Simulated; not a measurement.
# AlP (model cell, started as CsCl type): phonon inputs changed

Aim: a phonon run on AlP (model cell, started as CsCl type) at the usual settings, then tests of other inputs against it.

Program: an electronic-structure code. Level of theory: DFT PBE, scalar-relativistic, plane waves, PAW. Results are calculated unless marked as measured.

The structure was built from a prototype and need not be the compound's stable phase.

## (1) Set-up

Symmetry: Pm-3m, No. 221, cubic system. Conventional cell: a = 3.121 Å, b = 3.121 Å, c = 3.121 Å, α = 90.00°, β = 90.00°, γ = 90.00°. Nearest to Al lie 8 P at 2.70 Å. Nearest to P lie 8 Al at 2.70 Å. Farther neighbours are not listed.

As a file:

```cif
data_structure
_symmetry_space_group_name_H-M 'Pm-3m'
_symmetry_Int_Tables_number 221
_cell_length_a 3.1210
_cell_length_b 3.1210
_cell_length_c 3.1210
_cell_angle_alpha 90.000
_cell_angle_beta 90.000
_cell_angle_gamma 90.000
_cell_volume 30.40
loop_
_atom_site_label
_atom_site_type_symbol
_atom_site_symmetry_multiplicity
_atom_site_Wyckoff_symbol
_atom_site_fract_x
_atom_site_fract_y
_atom_site_fract_z
_atom_site_occupancy
Al1 Al 1 a 0.00000 0.00000 0.00000 1
P1 P 1 b 0.50000 0.50000 0.50000 1
```

## (2) Linear response at the zone centre

The cell comes from relaxations at this level that are not shown. The zone centre comes first: it holds the modes that light can see, as far as symmetry allows. No field response is asked, since the mesh shows no gap.

The input, input.yaml:

```yaml
crystal:
  lattice:
    - [3.1209647278, 0.0, 0.0]
    - [0.0, 3.1209647278, 0.0]
    - [0.0, 0.0, 3.1209647278]
  atoms:
    - { symbol: Al, position: [0.0, 0.0, 0.0] }
    - { symbol: P, position: [0.5, 0.5, 0.5] }
kpoints:
  mp_grid: { grid: [12, 12, 12] }
hamiltonian:
  xc: pbe
scf:
  occupations: { method: methfessel_paxton, width: 0.15 }
output:
  eigenvalues: true
phonons:
  method: dfpt
```

On the command line:

```console
$ dft run input.yaml --threads 4 --pin off --max-ram 7168MiB --backend cpu --events-out ev --progress --plain --runs-dir out
```

Numbers of over 12 decimals in the logs are rounded to 6 here.

Output:

```text
Engine: dft, aarch64-unknown-linux-gnu
Pseudopotentials: kind: paw
Pseudopotential: Al, paw, valence charge 3, recommended cutoff 420 eV (normal), Al.paw
Pseudopotential: P, paw, valence charge 5, recommended cutoff 420 eV (normal), P.paw
Functional definition: PBE
  parameter kappa = 0.804
  parameter beta = 0.066725
  exchange = pbe_x(kappa = kappa, mu = beta*pi^2/3)
  correlation = pbe_c(beta = beta)
Crystal: 2 atoms, lattice volume = 30.400 Å³
Basis set: ecut = 420 eV, 619 PW (Γ), exchange–correlation on 48×48×48 points (8 copies of the dense FFT grid, shifted against one another)
Bands: 8, of which v1, the nominal top of the filled ones, is band 4 counted from 1 (3 counted from 0)
Symmetry: 48 space group operations
k-points: 196 of 1728 (irreducible under 8 space group operations, time reversal used)
Non-local potential: Al, projectors of the file, l = 0: 2, l = 1: 2, l = 2: 1
Non-local potential: P, projectors of the file, l = 0: 2, l = 1: 2, l = 2: 2
PAW form: soft (Blöchl's): semilocal exchange-correlation on the pseudo side does not see the compensation charge
PAW one-centre angular grid: Al, 110 points (default); XC on 64 Gauss nodes
PAW one-centre angular grid: P, 110 points (default); XC on 64 Gauss nodes
Initial density: superposition of atomic densities (neutral atoms: chi_scale 0, normalization atom), corrected by the library's trained network
Initial wavefunctions: pseudopotential atomic-orbital guess
Functional: x = pbe(κ = 0.804, μ = 0.219515), c = pbe(β = 0.066725)
SCF iter   1: F=—  HF=-1292.949495 eV  |F-HF|=—  |Δ(HF+E_count)|=         —  Δρ=2.94e-3  dr2=4.98e-3  ethr=1.77e-3  ⟨swp⟩=5.2  Hψ=12480  notcnv=0
preconditioner: auto → none  [metal: Δε(μ)=0.016 eV  Ē_g=10.137 eV  σ=0.150 eV  W_gap=0.09  n_scr=6 (ndim 8)  ℏωp=19.0 eV  f_vac=0.000  D(μ)=1.26/eV (n_scr^D=6)  sad-step TF]
SCF iter   2: F=—  HF=-1292.948153 eV  |F-HF|=—  |Δ(HF+E_count)|=   1.34e-3  S|Δr|=    0.00e0  Δρ=1.48e-3  dr2=1.26e-3  ethr=6.23e-5  ⟨swp⟩=1.0  Hψ=3153  notcnv=0
SCF iter   3: F=—  HF=-1292.947803 eV  |F-HF|=—  |Δ(HF+E_count)|=   3.50e-4  S|Δr|=    0.00e0  Δρ=1.85e-4  dr2=1.06e-5  ethr=1.58e-5  ⟨swp⟩=2.2  Hψ=2219  notcnv=0
SCF iter   4: F=—  HF=-1292.947797 eV  |F-HF|=—  |Δ(HF+E_count)|=   6.06e-6  S|Δr|=    0.00e0  Δρ=4.10e-5  dr2=9.44e-7  ethr=1.32e-7  ⟨swp⟩=2.0  Hψ=2303  notcnv=0
SCF iter   5: F=—  HF=-1292.947797 eV  |F-HF|=—  |Δ(HF+E_count)|=   3.92e-7  S|Δr|=    0.00e0  Δρ=4.97e-6  dr2=1.16e-8  ethr=1.18e-8  ⟨swp⟩=2.2  Hψ=2259  notcnv=0
SCF iter   6: F=—  HF=-1292.947797 eV  |F-HF|=—  |Δ(HF+E_count)|=   1.97e-9  S|Δr|=    0.00e0  Δρ=7.09e-7  dr2=2.51e-10  ethr=1.45e-10  ⟨swp⟩=2.1  Hψ=2246  notcnv=0
SCF iter   7: F=-1292.947797 eV  HF=-1292.947797 eV  |F-HF|=1.14e-12  |Δ(HF+E_count)|=  5.62e-11  S|Δr|=    0.00e0  Δρ=5.00e-8  dr2=1.45e-12  ethr=1.00e-12  ⟨swp⟩=7.1  Hψ=8529  notcnv=0
SCF 1 converged in 7 iterations: F = -1292.947797 eV  dr2 = 1.45e-12
  greatest PAW one-centre occupation: 0.820 electrons in one spin orbital (limit 2), on the P atom at site 1 (counted from 0), in its partial waves of l = 0
DFPT response loops at Γ: preconditioner auto → Kerker (q_TF=auto, 2.184 Å⁻¹) (partly filled bands, converged f_vac=0.000); β = 1.00, the filter's whole step (`scf.mixing.beta` (0.50) is not read by the response loops under this deck's `scf.mixing.preconditioner`; to damp them name `kerker` or `kerker_dos`, under which they read `scf.mixing.beta`, and type it under 1.00, their step now; both keys bind the ground state too); Broyden in place of MSR1
SCF converged after 7 iterations
Stability not checked: this state was not tested for a lower state beside it, because cold or Methfessel-Paxton smearing, or corrected tetrahedra, fill the levels in a way that the test cannot read (fill_not_monotonic; see scf.lower_state_search)
Free energy (F): -1292.947797 eV
Harris-Foulkes:  -1292.947797 eV  (|F-HF|=1.14e-12)
Internal energy: -1292.946774 eV  (E = F + TS)
E sigma→0 (E₀):  -1292.947541 eV
Entropy (-TS):   -0.001023 eV (-0.511 meV/atom)
Fermi energy:    9.535147 eV
--- Per-component energies (eV) ---
  E_band       = 31.835490
  E_kinetic    = 93.640889
  E_local      = -24.239133  (includes V_loc(G=0)·N_el)
  E_nonlocal   = 43.697573
  E_hartree    = 10.082048
  E_xc         = -101.692439
  E_vxc        = -90.472730  (∫ρ·V_xc dr)
  E_paw        = -1036.391165  (= ΣΔE_a)
  E_vpaw       = -10.955212  (= ΣTr[D̂ρ^β])
  E_aug_tail   = 0.000001  (compensation charges beyond the density's cutoff)
  E_ewald      = -278.044548
  E_smearing   = -0.001023  (= −TS)
  E_closure    = -0.000000  (closes the sum)
  Σ components = -1292.947797   (vs F -1292.947797, Δ=0.00e0)
--- Band table (eV; the first three rows and the last of 196) ---
  k-point 0: bands = ["-4.6369", "8.7163", "8.7163", "8.7163", "10.5087", "12.3981", "12.3981", "21.3335"]
  k-point 1: bands = ["-4.5425", "7.5373", "8.7925", "8.7925", "10.9712", "12.5020", "13.3498", "20.2089"]
  k-point 2: bands = ["-4.2624", "5.7350", "9.0161", "9.0161", "11.4025", "12.8135", "15.3613", "18.6921"]
  k-point 195: bands = ["1.7856", "5.7034", "5.7034", "5.7034", "8.5530", "8.5530", "8.5530", "10.6227"]
--- Phonons (Γ-DFPT): 2 representative perturbations + reference, on 196 of 1728 k-points (Σ response iterations 6) ---
  k mesh reduced under 8 symmetry operations, with k and −k counted as one. Each operation leaves every solved perturbation unchanged. A smaller set is not used because it would not reduce the number of displacements times k-points to solve
  ASR residual: 2.059e-5 → 0.000e0 eV/Å²; symmetrization residual: 3.661e-7 eV/Å²
  ASR residual per site (eV/Å²): 1.68e-6 2.06e-5
  Γ frequencies (cm⁻¹): 0.00 0.00 0.00 151.81 151.81 151.81
  non-analytic LO–TO correction: not included (Born effective charges unavailable; polar crystals: no LO–TO splitting at Γ)
```

Run time: 3 s. Hardware: 4 threads of Arm Neoverse V2, shared host; peak memory 0.43 GiB; 10 s of CPU time.

In the SCF lines HF is the Harris–Foulkes energy and dr2 the Hartree energy of the density residual, in eV; the loop may stop once dr2 is under the threshold and the program's other checks hold. Hψ counts applications of the Hamiltonian.

This step gave:

| Property | Result |
| --- | --- |
| volume per atom | 15.20 Å³ |
| gap on the k-mesh | 0 eV |
| sum-rule residual before enforcement | 2.06e-5 eV/Å² |
| point group | m-3m |
| highest optical mode at the zone centre (no LO-TO term) | 151.8 cm⁻¹ |
| lowest optical zone-centre mode | 151.8 cm⁻¹ |

Patterns of degenerate modes are one choice out of their space. Modes at Γ, with each element's share of the kinetic energy:

```csv
mode,frequency (cm⁻¹),symmetry,Al %,P %
1,0.0,acoustic,47,53
2,0.0,acoustic,47,53
3,0.0,acoustic,47,53
4,151.8,T1u,53,47
5,151.8,T1u,53,47
6,151.8,T1u,53,47
```

Displacements in mode 6 (151.8 cm⁻¹), the largest set to 1:
```
Al1  0.00  1.00  0.00
P2   0.00 -0.87  0.00
```

Before it was imposed, the acoustic sum rule was missed by 2.1e-5 eV/Å². Small misses are needed for a sound result but don't prove that mesh and cutoff are converged. The lowest optical mode is real, 152 cm⁻¹.

## (3) The dispersion

Stability and thermal properties need the whole zone. Linear response on a 4×4×4 q mesh gives force constants as far as a supercell of that size would.

Edit input.yaml of step 2 so:

```diff
@@ -18 +18,8 @@
   method: dfpt
+  qmesh: [4, 4, 4]
+  temperatures: { t_max: 1000, t_step: 50 }
+  qpath:
+    path:
+      - [[0.0, 0.0, 0.0], [0.0, 0.5, 0.0], [0.5, 0.5, 0.0], [0.0, 0.0, 0.0], [0.5, 0.5, 0.5], [0.0, 0.5, 0.0]]
+      - [[0.5, 0.5, 0.5], [0.5, 0.5, 0.0]]
+    npoints: 10
```

Output:

```text
[...]
Crystal: 2 atoms, lattice volume = 30.400 Å³
Basis set: ecut = 420 eV, 619 PW (Γ), exchange–correlation on 48×48×48 points (8 copies of the dense FFT grid, shifted against one another)
Bands: 8, of which v1, the nominal top of the filled ones, is band 4 counted from 1 (3 counted from 0)
Symmetry: 48 space group operations
k-points: 84 of 1728
[...]
SCF iter   1: F=—  HF=-1292.949522 eV  |F-HF|=—  |Δ(HF+E_count)|=         —  Δρ=2.95e-3  dr2=4.98e-3  ethr=1.77e-3  ⟨swp⟩=5.2  Hψ=5371  notcnv=0
[...]
SCF iter   7: F=-1292.947797 eV  HF=-1292.947797 eV  |F-HF|=1.36e-12  |Δ(HF+E_count)|=  6.03e-11  S|Δr|=    0.00e0  Δρ=5.15e-8  dr2=1.53e-12  ethr=1.00e-12  ⟨swp⟩=7.0  Hψ=3658  notcnv=0
SCF 1 converged in 7 iterations: F = -1292.947797 eV  dr2 = 1.53e-12
[...]
iter 1 solved again at ethr=1.13e-7 eV; its pass at ethr=3.10e-3 eV (dr2=9.03e-6 eV) is discarded
SCF iter   1: F=—  HF=-1292.947797 eV  |F-HF|=—  |Δ(HF+E_count)|=         —  Δρ=1.04e-7  dr2=3.01e-12  ethr=1.13e-7  ⟨swp⟩=3.2  Hψ=7400  notcnv=0
eigensolver tolerance schedule: the retry pair's looser diagonalisation over-reported the residual by 3001074.71 of it (diagonalisation noise at an unbounded share of the residual, at the tolerance the schedule requests for it); recorded, not acted on — ethr = c·dr2/N_el stays at c = 1.0e-1
[...]
SCF iter   2: F=—  HF=-1292.947797 eV  |F-HF|=—  |Δ(HF+E_count)|=   7.19e-7  S|Δr|=    0.00e0  Δρ=7.89e-8  dr2=2.60e-12  ethr=1.00e-12  ⟨swp⟩=6.2  Hψ=3352  notcnv=0
SCF iter   3: F=-1292.947797 eV  HF=-1292.947797 eV  |F-HF|=4.55e-13  |Δ(HF+E_count)|=  9.09e-13  S|Δr|=    0.00e0  Δρ=5.16e-8  dr2=9.22e-13  ethr=1.00e-12  ⟨swp⟩=1.0  Hψ=1695  notcnv=0
SCF 2 converged in 3 iterations: F = -1292.947797 eV  dr2 = 9.22e-13
phonons: the bands overlap, so this run is a metal and interpolates without the dipole-dipole term. If the crystal is really an insulator or semiconductor, its LO-TO splitting is missing
NSCF: frozen V_eff on 84 k-points
[...]
DFPT response loops at q = (0, 0, 0) (fractional): preconditioner auto → Kerker (q_TF=auto, 2.184 Å⁻¹) (partly filled bands, converged f_vac=0.000); β = 1.00, the filter's whole step (`scf.mixing.beta` (0.50) is not read by the response loops under this deck's `scf.mixing.preconditioner`; to damp them name `kerker` or `kerker_dos`, under which they read `scf.mixing.beta`, and type it under 1.00, their step now; both keys bind the ground state too); Broyden in place of MSR1
[...]
SCF converged after 7 iterations
[...]
Free energy (F): -1292.947797 eV
[...]
Internal energy: -1292.946774 eV  (E = F + TS)
E sigma→0 (E₀):  -1292.947541 eV
Entropy (-TS):   -0.001023 eV (-0.511 meV/atom)
Fermi energy:    9.535147 eV
[...]
--- Band table (eV; the first three rows and the last of 84) ---
[...]
--- Phonons (Γ-DFPT): 2 representative perturbations + reference (Σ response iterations 6) ---
  ASR residual: 1.880e-5 → 0.000e0 eV/Å²; symmetrization residual: 6.843e-7 eV/Å²
  ASR residual per site (eV/Å²): 1.76e-6 1.88e-5
  Γ frequencies (cm⁻¹): 0.00 0.00 0.00 151.81 151.81 151.81
--- Phonons (arbitrary-q DFPT): 10 irreducible q on the 4×4×4 mesh ---
  q = [0.0000, 0.0000, 0.0000] (star 1, of the zone-centre solve; hermiticity 1.12e-6, symmetrization 2.56e-14): -0.00 0.00 0.00 151.81 151.81 151.81
  q = [0.0000, 0.0000, 0.2500] (star 6, 4 solved perturbations in 1848 linear systems a pass and spin channel, the states on 588 of 1728 k-point pairs; hermiticity 4.11e-7, symmetrization 4.44e-14): -48.50 -48.50 110.77 127.61 127.61 164.88
[...]
q = [0.0000, 0.2500, -0.5000] (star 12, 6 solved perturbations on 588 of 1728 k-point pairs; hermiticity 2.69e-8, symmetrization 2.59e-15): -230.52 -104.91 91.90 117.59 186.25 201.15
[...]
sum rule: each row above includes the acoustic sum rule's correction from the zone centre's row sums; it moved no ω² by more than (0.41 cm⁻¹)²
  mesh force constants: q→R imaginary residual 2.68e-18; ASR residual 1.880e-5 → 0.000e0 eV/Å²; symmetrization residual 1.776e-15 eV/Å²
  interpolated dispersion: 62 rows × 6 modes
  density of states and harmonic sums: on the 20×20×20 q-mesh, interpolated from the force constants of a 4×4×4 supercell (no non-analytic term)
  largest difference from the sums on the solved wave vectors: F 6.78e-2 eV, S 9.27e-5 and C_V 2.49e-5 eV/K
  zero-point energy: 0.039477 eV/cell   skipped modes (ω ≤ 0): 401, of them read as no rigid motion or as one in doubt: 398 (1.492e0 modes/cell left out, lowest -267.64 cm⁻¹)   left out of the sums: 2.49e-1 of the cell's modes: C_V's classical limit lies that fraction below 3 k_B per atom; for a crystal, a wire or a layer, F and S can be off by more, and a phonons.interpolated_qmesh denser along its periods is the remedy for the sampling
```

The job ended after 71 s (4 threads; peak memory 0.89 GiB).

Numbers from this step:

- sum-rule residual before enforcement: 1.88e-5 eV/Å²
- lowest frequency on the path: -267.6 cm⁻¹
- highest frequency on the path or at a solved wavevector: 226.6 cm⁻¹
- lowest mode on the q mesh (acoustic modes at Γ apart): -267.6 cm⁻¹

Frequencies (cm⁻¹) solved at each irreducible wavevector; negative means imaginary. Frequencies by wavevector, by row:

```csv
q in reciprocal lattice units,star,mode 1,mode 2,mode 3,mode 4,mode 5,mode 6
0 0 0,1,0,0,0,151.8,151.8,151.8
0 0 0.25,6,-48.5,-48.5,110.8,127.6,127.6,164.9
0 0 -0.5,3,-136.2,-136.2,124.2,124.2,176.3,206.8
0 0.25 0.25,12,-73.1,48.7,85.2,109.8,178.2,188.8
0 0.25 -0.5,12,-230.5,-104.9,91.9,117.6,186.2,201.2
0 -0.5 -0.5,3,-267.6,65.6,120.1,120.1,220.7,220.7
0.25 0.25 0.25,8,-220.8,-75.5,-75.5,154.6,154.6,165.4
0.25 0.25 -0.5,12,-130.4,-52.5,109,170.4,184.9,215.2
0.25 -0.5 -0.5,6,-158.8,96.2,96.2,149,189.5,189.5
-0.5 -0.5 -0.5,1,222.1,222.1,222.1,226.6,226.6,226.6
```

Symmetry leaves 10 wavevectors to solve. The lowest mode among them, the acoustic zeros apart, lies at q = (0, -0.5, -0.5) and is imaginary, 267.6i cm⁻¹, so the energy falls along it.

## (4) Test: field response on

The change under test: field response on. The response to a static field needs a gap. Against the base run the input also has no q mesh and a cap on SCF iterations.

input.yaml, the sections that differ from step 3:

```yaml
scf:
  occupations: { method: methfessel_paxton, width: 0.15 }
  max_iter: 60
phonons:
  method: dfpt
  dielectric: true
  rigid_motions: translations
# crystal, kpoints, hamiltonian, output: as in step 3
```

Output:

```text
Engine: dft, aarch64-unknown-linux-gnu
Pseudopotentials: kind: paw
Pseudopotential: Al, paw, valence charge 3, recommended cutoff 420 eV (normal), Al.paw
Pseudopotential: P, paw, valence charge 5, recommended cutoff 420 eV (normal), P.paw
Functional definition: PBE
  parameter kappa = 0.804
  parameter beta = 0.066725
  exchange = pbe_x(kappa = kappa, mu = beta*pi^2/3)
  correlation = pbe_c(beta = beta)
Crystal: 2 atoms, lattice volume = 30.400 Å³
Basis set: ecut = 420 eV, 619 PW (Γ), exchange–correlation on 48×48×48 points (8 copies of the dense FFT grid, shifted against one another)
Bands: 8, of which v1, the nominal top of the filled ones, is band 4 counted from 1 (3 counted from 0)
Symmetry: 48 space group operations
k-points: 196 of 1728 (irreducible under 8 space group operations, time reversal used)
Non-local potential: Al, projectors of the file, l = 0: 2, l = 1: 2, l = 2: 1
Non-local potential: P, projectors of the file, l = 0: 2, l = 1: 2, l = 2: 2
PAW form: soft (Blöchl's): semilocal exchange-correlation on the pseudo side does not see the compensation charge
PAW one-centre angular grid: Al, 110 points (default); XC on 64 Gauss nodes
PAW one-centre angular grid: P, 110 points (default); XC on 64 Gauss nodes
Initial density: superposition of atomic densities (neutral atoms: chi_scale 0, normalization atom), corrected by the library's trained network
Initial wavefunctions: pseudopotential atomic-orbital guess
Functional: x = pbe(κ = 0.804, μ = 0.219515), c = pbe(β = 0.066725)
SCF iter   1: F=—  HF=-1292.949495 eV  |F-HF|=—  |Δ(HF+E_count)|=         —  Δρ=2.94e-3  dr2=4.98e-3  ethr=1.77e-3  ⟨swp⟩=5.2  Hψ=12480  notcnv=0
preconditioner: auto → none  [metal: Δε(μ)=0.016 eV  Ē_g=10.137 eV  σ=0.150 eV  W_gap=0.09  n_scr=6 (ndim 8)  ℏωp=19.0 eV  f_vac=0.000  D(μ)=1.26/eV (n_scr^D=6)  sad-step TF]
SCF iter   2: F=—  HF=-1292.948153 eV  |F-HF|=—  |Δ(HF+E_count)|=   1.34e-3  S|Δr|=    0.00e0  Δρ=1.48e-3  dr2=1.26e-3  ethr=6.23e-5  ⟨swp⟩=1.0  Hψ=3153  notcnv=0
SCF iter   3: F=—  HF=-1292.947803 eV  |F-HF|=—  |Δ(HF+E_count)|=   3.50e-4  S|Δr|=    0.00e0  Δρ=1.85e-4  dr2=1.06e-5  ethr=1.58e-5  ⟨swp⟩=2.2  Hψ=2219  notcnv=0
SCF iter   4: F=—  HF=-1292.947797 eV  |F-HF|=—  |Δ(HF+E_count)|=   6.06e-6  S|Δr|=    0.00e0  Δρ=4.10e-5  dr2=9.44e-7  ethr=1.32e-7  ⟨swp⟩=2.0  Hψ=2303  notcnv=0
SCF iter   5: F=—  HF=-1292.947797 eV  |F-HF|=—  |Δ(HF+E_count)|=   3.92e-7  S|Δr|=    0.00e0  Δρ=4.97e-6  dr2=1.16e-8  ethr=1.18e-8  ⟨swp⟩=2.2  Hψ=2259  notcnv=0
SCF iter   6: F=—  HF=-1292.947797 eV  |F-HF|=—  |Δ(HF+E_count)|=   1.97e-9  S|Δr|=    0.00e0  Δρ=7.09e-7  dr2=2.51e-10  ethr=1.45e-10  ⟨swp⟩=2.1  Hψ=2246  notcnv=0
SCF iter   7: F=-1292.947797 eV  HF=-1292.947797 eV  |F-HF|=1.14e-12  |Δ(HF+E_count)|=  5.62e-11  S|Δr|=    0.00e0  Δρ=5.00e-8  dr2=1.45e-12  ethr=1.25e-12  ⟨swp⟩=7.1  Hψ=8529  notcnv=0
SCF 1 converged in 7 iterations: F = -1292.947797 eV  dr2 = 1.45e-12
[...]
Step failed. What follows is not a result of the run: it is the report of the last solve that finished, which converged after 7 SCF iterations.
Free energy (F): -1292.947797 eV
Harris-Foulkes:  -1292.947797 eV  (|F-HF|=1.14e-12)
Internal energy: -1292.946774 eV  (E = F + TS)
E sigma→0 (E₀):  -1292.947541 eV
Entropy (-TS):   -0.001023 eV (-0.511 meV/atom)
Fermi energy:    9.535147 eV
--- Per-component energies (eV) ---
  E_band       = 31.835490
  E_kinetic    = 93.640889
  E_local      = -24.239133  (includes V_loc(G=0)·N_el)
  E_nonlocal   = 43.697573
  E_hartree    = 10.082048
  E_xc         = -101.692439
  E_vxc        = -90.472730  (∫ρ·V_xc dr)
  E_paw        = -1036.391165  (= ΣΔE_a)
  E_vpaw       = -10.955212  (= ΣTr[D̂ρ^β])
  E_aug_tail   = 0.000001  (compensation charges beyond the density's cutoff)
  E_ewald      = -278.044548
  E_smearing   = -0.001023  (= −TS)
  E_closure    = -0.000000  (closes the sum)
  Σ components = -1292.947797   (vs F -1292.947797, Δ=0.00e0)
--- Band table (eV; the first three rows and the last of 196) ---
  k-point 0: bands = ["-4.6369", "8.7163", "8.7163", "8.7163", "10.5087", "12.3981", "12.3981", "21.3335"]
  k-point 1: bands = ["-4.5425", "7.5373", "8.7925", "8.7925", "10.9712", "12.5020", "13.3498", "20.2089"]
  k-point 2: bands = ["-4.2624", "5.7350", "9.0161", "9.0161", "11.4025", "12.8135", "15.3613", "18.6921"]
  k-point 195: bands = ["1.7856", "5.7034", "5.7034", "5.7034", "8.5530", "8.5530", "8.5530", "10.6227"]
End of that report.
Error: Γ-DFPT ε∞ and Z* are undefined for a ground state with partly filled bands, as here, since free carriers in a crystal screen a static homogeneous field. In a gapped crystal the cause is smearing tails, as with the default Fermi–Dirac width of 0.1 eV at gaps under some 2 eV. If the crystal has a gap, set `scf.occupations.method: fixed`, or, in a phonon run without `phonons.dynamical_quadrupoles`, leave `phonons [...]
```

The job ended after 1 s (4 threads; peak memory 0.33 GiB).

The run ended with an error after its SCF cycle had converged; no result of it is taken.

The fault put into the input: a field response asked of a metal.

[end of part 1 of 2]

[Logs are printed without paths, hosts, clocks, repeated set-up lines and the standing remarks that a program may print on its own settings, such as how far it seeks lower states.]

[Hosts, paths, dates, database ids (printed as entryN), source tags and the programs' standing remarks are cut or masked in the printed files.]
